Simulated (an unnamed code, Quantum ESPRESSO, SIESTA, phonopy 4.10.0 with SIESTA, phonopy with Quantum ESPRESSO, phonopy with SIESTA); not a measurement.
# NaBeBr3 (Pm-3m): what a setting does to phonons from forces, part 3 of 3

Wanted: convergence of finite-displacement phonons of NaBeBr3 (Pm-3m).

Quantum ESPRESSO 7.5; DFT LDA, plane waves, GBRV ultrasoft pseudopotentials (first level; the others are named where they enter).

So far, highest optical zone-centre mode (no LO-TO term) (cm⁻¹): step 5 (force constants by phonopy, Quantum ESPRESSO LDA (own cell)) 133; step 7 (from forces to phonons, basis TZP) 130; step 10 (from forces to phonons, basis SZ) 436; step 13 (force constants by phonopy, basis SZP) 142; step 16 (from forces to phonons, basis DZ) 493.

The structure was built from a prototype and need not be the compound's stable phase.

## (18) Displaced cells, basis DZP

Strictly confined atomic orbitals (DZP) keep the basis small; forces then carry an error of the basis and a ripple from the real-space grid.

This step: DFT LDA, numerical atomic orbitals (DZP), PseudoDojo norm-conserving pseudopotentials converted to PSML (SIESTA 5.4.2).

forces.py reads:

```python
import os
import numpy as np
from ase.io import read, write
from ase.units import Rydberg
from ase.calculators.siesta import Siesta
from ase.calculators.siesta.parameters import Species
from glob import glob

def calculator(label):
    return Siesta(label='siesta', directory=label, command='mpirun -n 4 siesta < PREFIX.fdf > PREFIX.out', xc='PW92', basis_set='DZP',
                  energy_shift=0.005 * Rydberg, mesh_cutoff=800 * Rydberg, spin='non-polarized', pseudo_path=os.path.abspath('pseudo'), symlink_pseudos=True,
                  species=[Species(symbol=e, basis_set='DZP', pseudopotential=e + '.psml') for e in ['Na', 'Be', 'Br']],
                  fdf_arguments={'kgrid.MonkhorstPack': ['6 0 0 0.0', '0 6 0 0.0', '0 0 6 0.0'], 'SCF.DM.Tolerance': 1e-6, 'MaxSCFIterations': 200, 'SCF.MustConverge': True,
                                 'ElectronicTemperature': '0.01 eV', 'SCF.Mixer.Weight': 0.2, 'SCF.Mixer.History': 8, 'Diag.ParallelOverK': True, 'PAO.Polarization.NonPerturbative': True,
                                 'Grid.CellSampling': ['0.5 0.5 0.0', '0.5 0.0 0.5', '0.0 0.5 0.5']})

forces = []
for name in sorted(glob('POSCAR-*')):
    atoms = read(name, format='vasp')
    atoms.calc = calculator(name.replace('POSCAR', 'disp'))
    forces.append(atoms.get_forces())
    print(name, 'energy', round(atoms.get_potential_energy(), 6), 'eV  largest force', round(float(abs(forces[-1]).max()), 5), 'eV/A', flush=True)
np.save('forces.npy', np.array(forces))
```

POSCAR reads:

```
Na Be Br
 1.0000000000000000
     4.8178136000000009    0.0000000000000000    0.0000000000000000
     0.0000000000000000    4.8178136000000009    0.0000000000000000
     0.0000000000000000    0.0000000000000000    4.8178136000000009
 Na  Be  Br 
   1   1   3
Direct
  0.0000000000000000  0.0000000000000000  0.0000000000000000
  0.5000000000000000  0.5000000000000000  0.5000000000000000
  0.5000000000000000  0.5000000000000000  0.0000000000000000
  0.5000000000000000  0.0000000000000000  0.5000000000000000
  0.0000000000000000  0.5000000000000000  0.5000000000000000
```

displace.py reads:

```python
import phonopy
from phonopy.interface.calculator import read_crystal_structure, write_supercells_with_displacements

cell, info = read_crystal_structure('POSCAR', interface_mode='vasp')
ph = phonopy.Phonopy(cell, supercell_matrix=[1, 1, 1], primitive_matrix='P')
ph.generate_displacements(distance=0.02)
write_supercells_with_displacements('vasp', ph.supercell, ph.supercells_with_displacements)
ph.save('phonopy_disp.yaml')
print(len(ph.supercells_with_displacements), 'displaced supercells of', len(ph.supercell), 'atoms')
```

The run is started by

```bash
> python displace.py
> python forces.py
```

What it wrote:

```text
POSCAR-001 energy -2908.731244 eV  largest force 0.00764 eV/A
POSCAR-002 energy -2908.731619 eV  largest force 0.04486 eV/A
POSCAR-003 energy -2908.730807 eV  largest force 0.03977 eV/A
```

The largest force components lie between 0.0076 and 0.045 eV/Å.

## (19) Force constants by phonopy, basis DZP

phonons.py reads:

```python
import numpy as np
import phonopy

ph = phonopy.load('phonopy_disp.yaml', produce_fc=False, is_nac=False)
f = np.load('forces.npy')
ph.forces = f - f.mean(axis=1, keepdims=True)
ph.produce_force_constants()
ph.symmetrize_force_constants()
ph.run_qpoints([[0, 0, 0]])
print('THz', np.round(ph.qpoints.frequencies[0], 3))
ph.set_irreps([0, 0, 0], degeneracy_tolerance=0.05)
ph.show_irreps()
```

The run is started by

```bash
> python phonons.py
```

What it wrote:

```text
THz [-7.983 -7.983 -7.983 -2.126 -2.126 -2.126 -0.    -0.     0.     0.932
  0.932  0.932  4.     4.     4.   ]

-------------------------------
  Irreducible representations
-------------------------------
q-point: [0. 0. 0.]
Point group: m-3m
Point group at q-point: m-3m

Original rotation matrices:

     1         2         3         4         5         6
 --------  --------  --------  --------  --------  --------
  1  0  0  -1  0  0   0 -1  0   0  1  0  -1  0  0   1  0  0
  0  1  0   0 -1  0   1  0  0  -1  0  0   0 -1  0   0  1  0
  0  0  1   0  0 -1   0  0  1   0  0 -1   0  0  1   0  0 -1

     7         8         9        10        11        12
 --------  --------  --------  --------  --------  --------
[...]
13        14        15        16        17        18
 --------  --------  --------  --------  --------  --------
[...]
37        38        39        40        41        42
[...]
43        44        45        46        47        48
[...]
Transformation matrix:

 1.000  0.000  0.000
 0.000  1.000  0.000
[...]
C2        sgd       C3        S6        C4        S4
[...]
C3        S6        C2        sgd       C3        S6
[...]
C4        S4        C3        S6        C4        S4
[...]
C3        S6        C2        sgd       C3        S6
 --------  --------  --------  --------  --------  --------
[...]
C2        sgd       C3        S6        C4        S4
 --------  --------  --------  --------  --------  --------
[...]
0  0 -1   0  0  1   0  0 -1   0  0  1   0  0 -1   0  0  1
  0 -1  0   0  1  0  -1  0  0   1  0  0   0  1  0   0 -1  0

Character table:

  1 (  -7.983): T1u
    ( 3,   0.0) ( 3, 180.0) ( 1,   0.0) ( 1, 180.0) ( 1, 180.0) ( 1,   0.0)
    ( 1,   0.0) ( 1, 180.0) ( 1, 180.0) ( 1,   0.0) ( 1, 180.0) ( 1,   0.0)
    ( 1, 180.0) ( 1,   0.0) ( 1, 180.0) ( 1,   0.0) ( 0,   0.0) ( 0,   0.0)
[...]
4 (  -2.126): T1u
[...]
7 (  -0.000): T1u
[...]
10 (   0.932): T2u
[...]
13 (   4.000): T1u
[...]
( 0,   0.0) ( 0,   0.0) ( 1, 180.0) ( 1,   0.0) ( 0,   0.0) ( 0,   0.0)
    ( 1, 180.0) ( 1,   0.0) ( 0,   0.0) ( 0,   0.0) ( 1,   0.0) ( 1, 180.0)
```

The highest optical mode goes from 133.4 cm⁻¹ in the first run to 133.4 cm⁻¹ in the same cell.

## (20) The two compared: Quantum ESPRESSO LDA GBRV ultrasoft 45 (own cell) and SIESTA LDA DZP

Worked out from the results:

| Item | Value |
| --- | --- |
| root-mean-square difference | 9.26 cm⁻¹ |
| largest difference | 18.24 cm⁻¹ |

Optical modes, paired by symmetry label. Frequencies side by side, by row:

```csv
q (reciprocal lattice),mode,Quantum ESPRESSO LDA GBRV ultrasoft 45 (own cell) (cm⁻¹),SIESTA LDA DZP (cm⁻¹)
0 0 0,1,-265.3,-266.3
0 0 0,2,-265.3,-266.3
0 0 0,3,-265.3,-266.3
0 0 0,4,-52.68,-70.92
0 0 0,5,-52.68,-70.92
0 0 0,6,-52.68,-70.92
0 0 0,10,34.12,31.1
0 0 0,11,34.12,31.1
0 0 0,12,34.12,31.1
0 0 0,13,133.4,133.4
0 0 0,14,133.4,133.4
0 0 0,15,133.4,133.4
```

The largest difference on the solved modes is 18.2 cm⁻¹, 6.9 % of the first level's largest frequency in size, on a mode that goes from 53i to 71i cm⁻¹.

## (21) The ladder

Results are set side by side.

Optical modes at the zone centre, no LO-TO term. Levels:

```csv
level,volume (Å³/atom),highest (cm⁻¹),median (cm⁻¹),lowest optical (cm⁻¹),imaginary modes
Quantum ESPRESSO LDA GBRV ultrasoft 45 (own cell),22.37,133.4,-9.3,-265.3,6
SIESTA LDA TZP,22.37,129.6,-22.4,-244.6,6
SIESTA LDA SZ,22.37,435.9,112.2,-68.8,3
SIESTA LDA SZP,22.37,141.9,-33.5,-237,6
SIESTA LDA DZ,22.37,493.3,86.9,-79.8,3
SIESTA LDA DZP,22.37,133.4,-19.9,-266.3,6
```

The highest mode spans 129.6 to 493.3 cm⁻¹ over the rows.

## (22) Summary of results

```yaml
space_group_after_relaxation: Pm-3m
highest_and_lowest_optical_mode_quantum_espresso_lda_gbrv_ultrasoft_45_own_cell: 133 and -265 cm⁻¹
highest_and_lowest_optical_mode_siesta_lda_tzp: 130 and -245 cm⁻¹
highest_and_lowest_optical_mode_siesta_lda_sz: 436 and -69 cm⁻¹
highest_and_lowest_optical_mode_siesta_lda_szp: 142 and -237 cm⁻¹
highest_and_lowest_optical_mode_siesta_lda_dz: 493 and -80 cm⁻¹
highest_and_lowest_optical_mode_siesta_lda_dzp: 133 and -266 cm⁻¹
highest_optical_zone_centre_mode_no_lo_to_term_first_level: 133.4 cm⁻¹
```

In words: No other member holds the modes within 3 cm⁻¹ of SIESTA LDA TZP; the nearest moves one by 21.7 cm⁻¹, so the series doesn't show convergence. Against the plane-wave reference SIESTA LDA TZP misses by 5.8 % of its largest frequency in size (root mean square), an offset that the series doesn't resolve (program, basis, potentials); SIESTA LDA DZP comes nearer, at 3.5 %. With Quantum ESPRESSO LDA the optical modes of NaBeBr3 at the zone centre run from 265i to 133 cm⁻¹, so the structure is a saddle point at this level. Without the LO-TO term the highest polar mode is the transverse one. Every level has imaginary modes at the zone centre, so this structure is a saddle point. All members share one cell. These are harmonic frequencies at zero temperature: anharmonic shifts and linewidths and thermal expansion are left out. The unnamed code's run uses PAW files made for PBE under another functional. The structure is a hypothetical one, built on a prototype.

[Host names and launcher messages were left out of these logs when they were recorded.]

[Logs are printed without paths, hosts, clocks, repeated set-up lines and the standing remarks that a program may print on its own settings, such as how far it seeks lower states.]

[Hosts, paths, dates, database ids (printed as entryN), source tags and the programs' standing remarks are cut or masked in the printed files.]
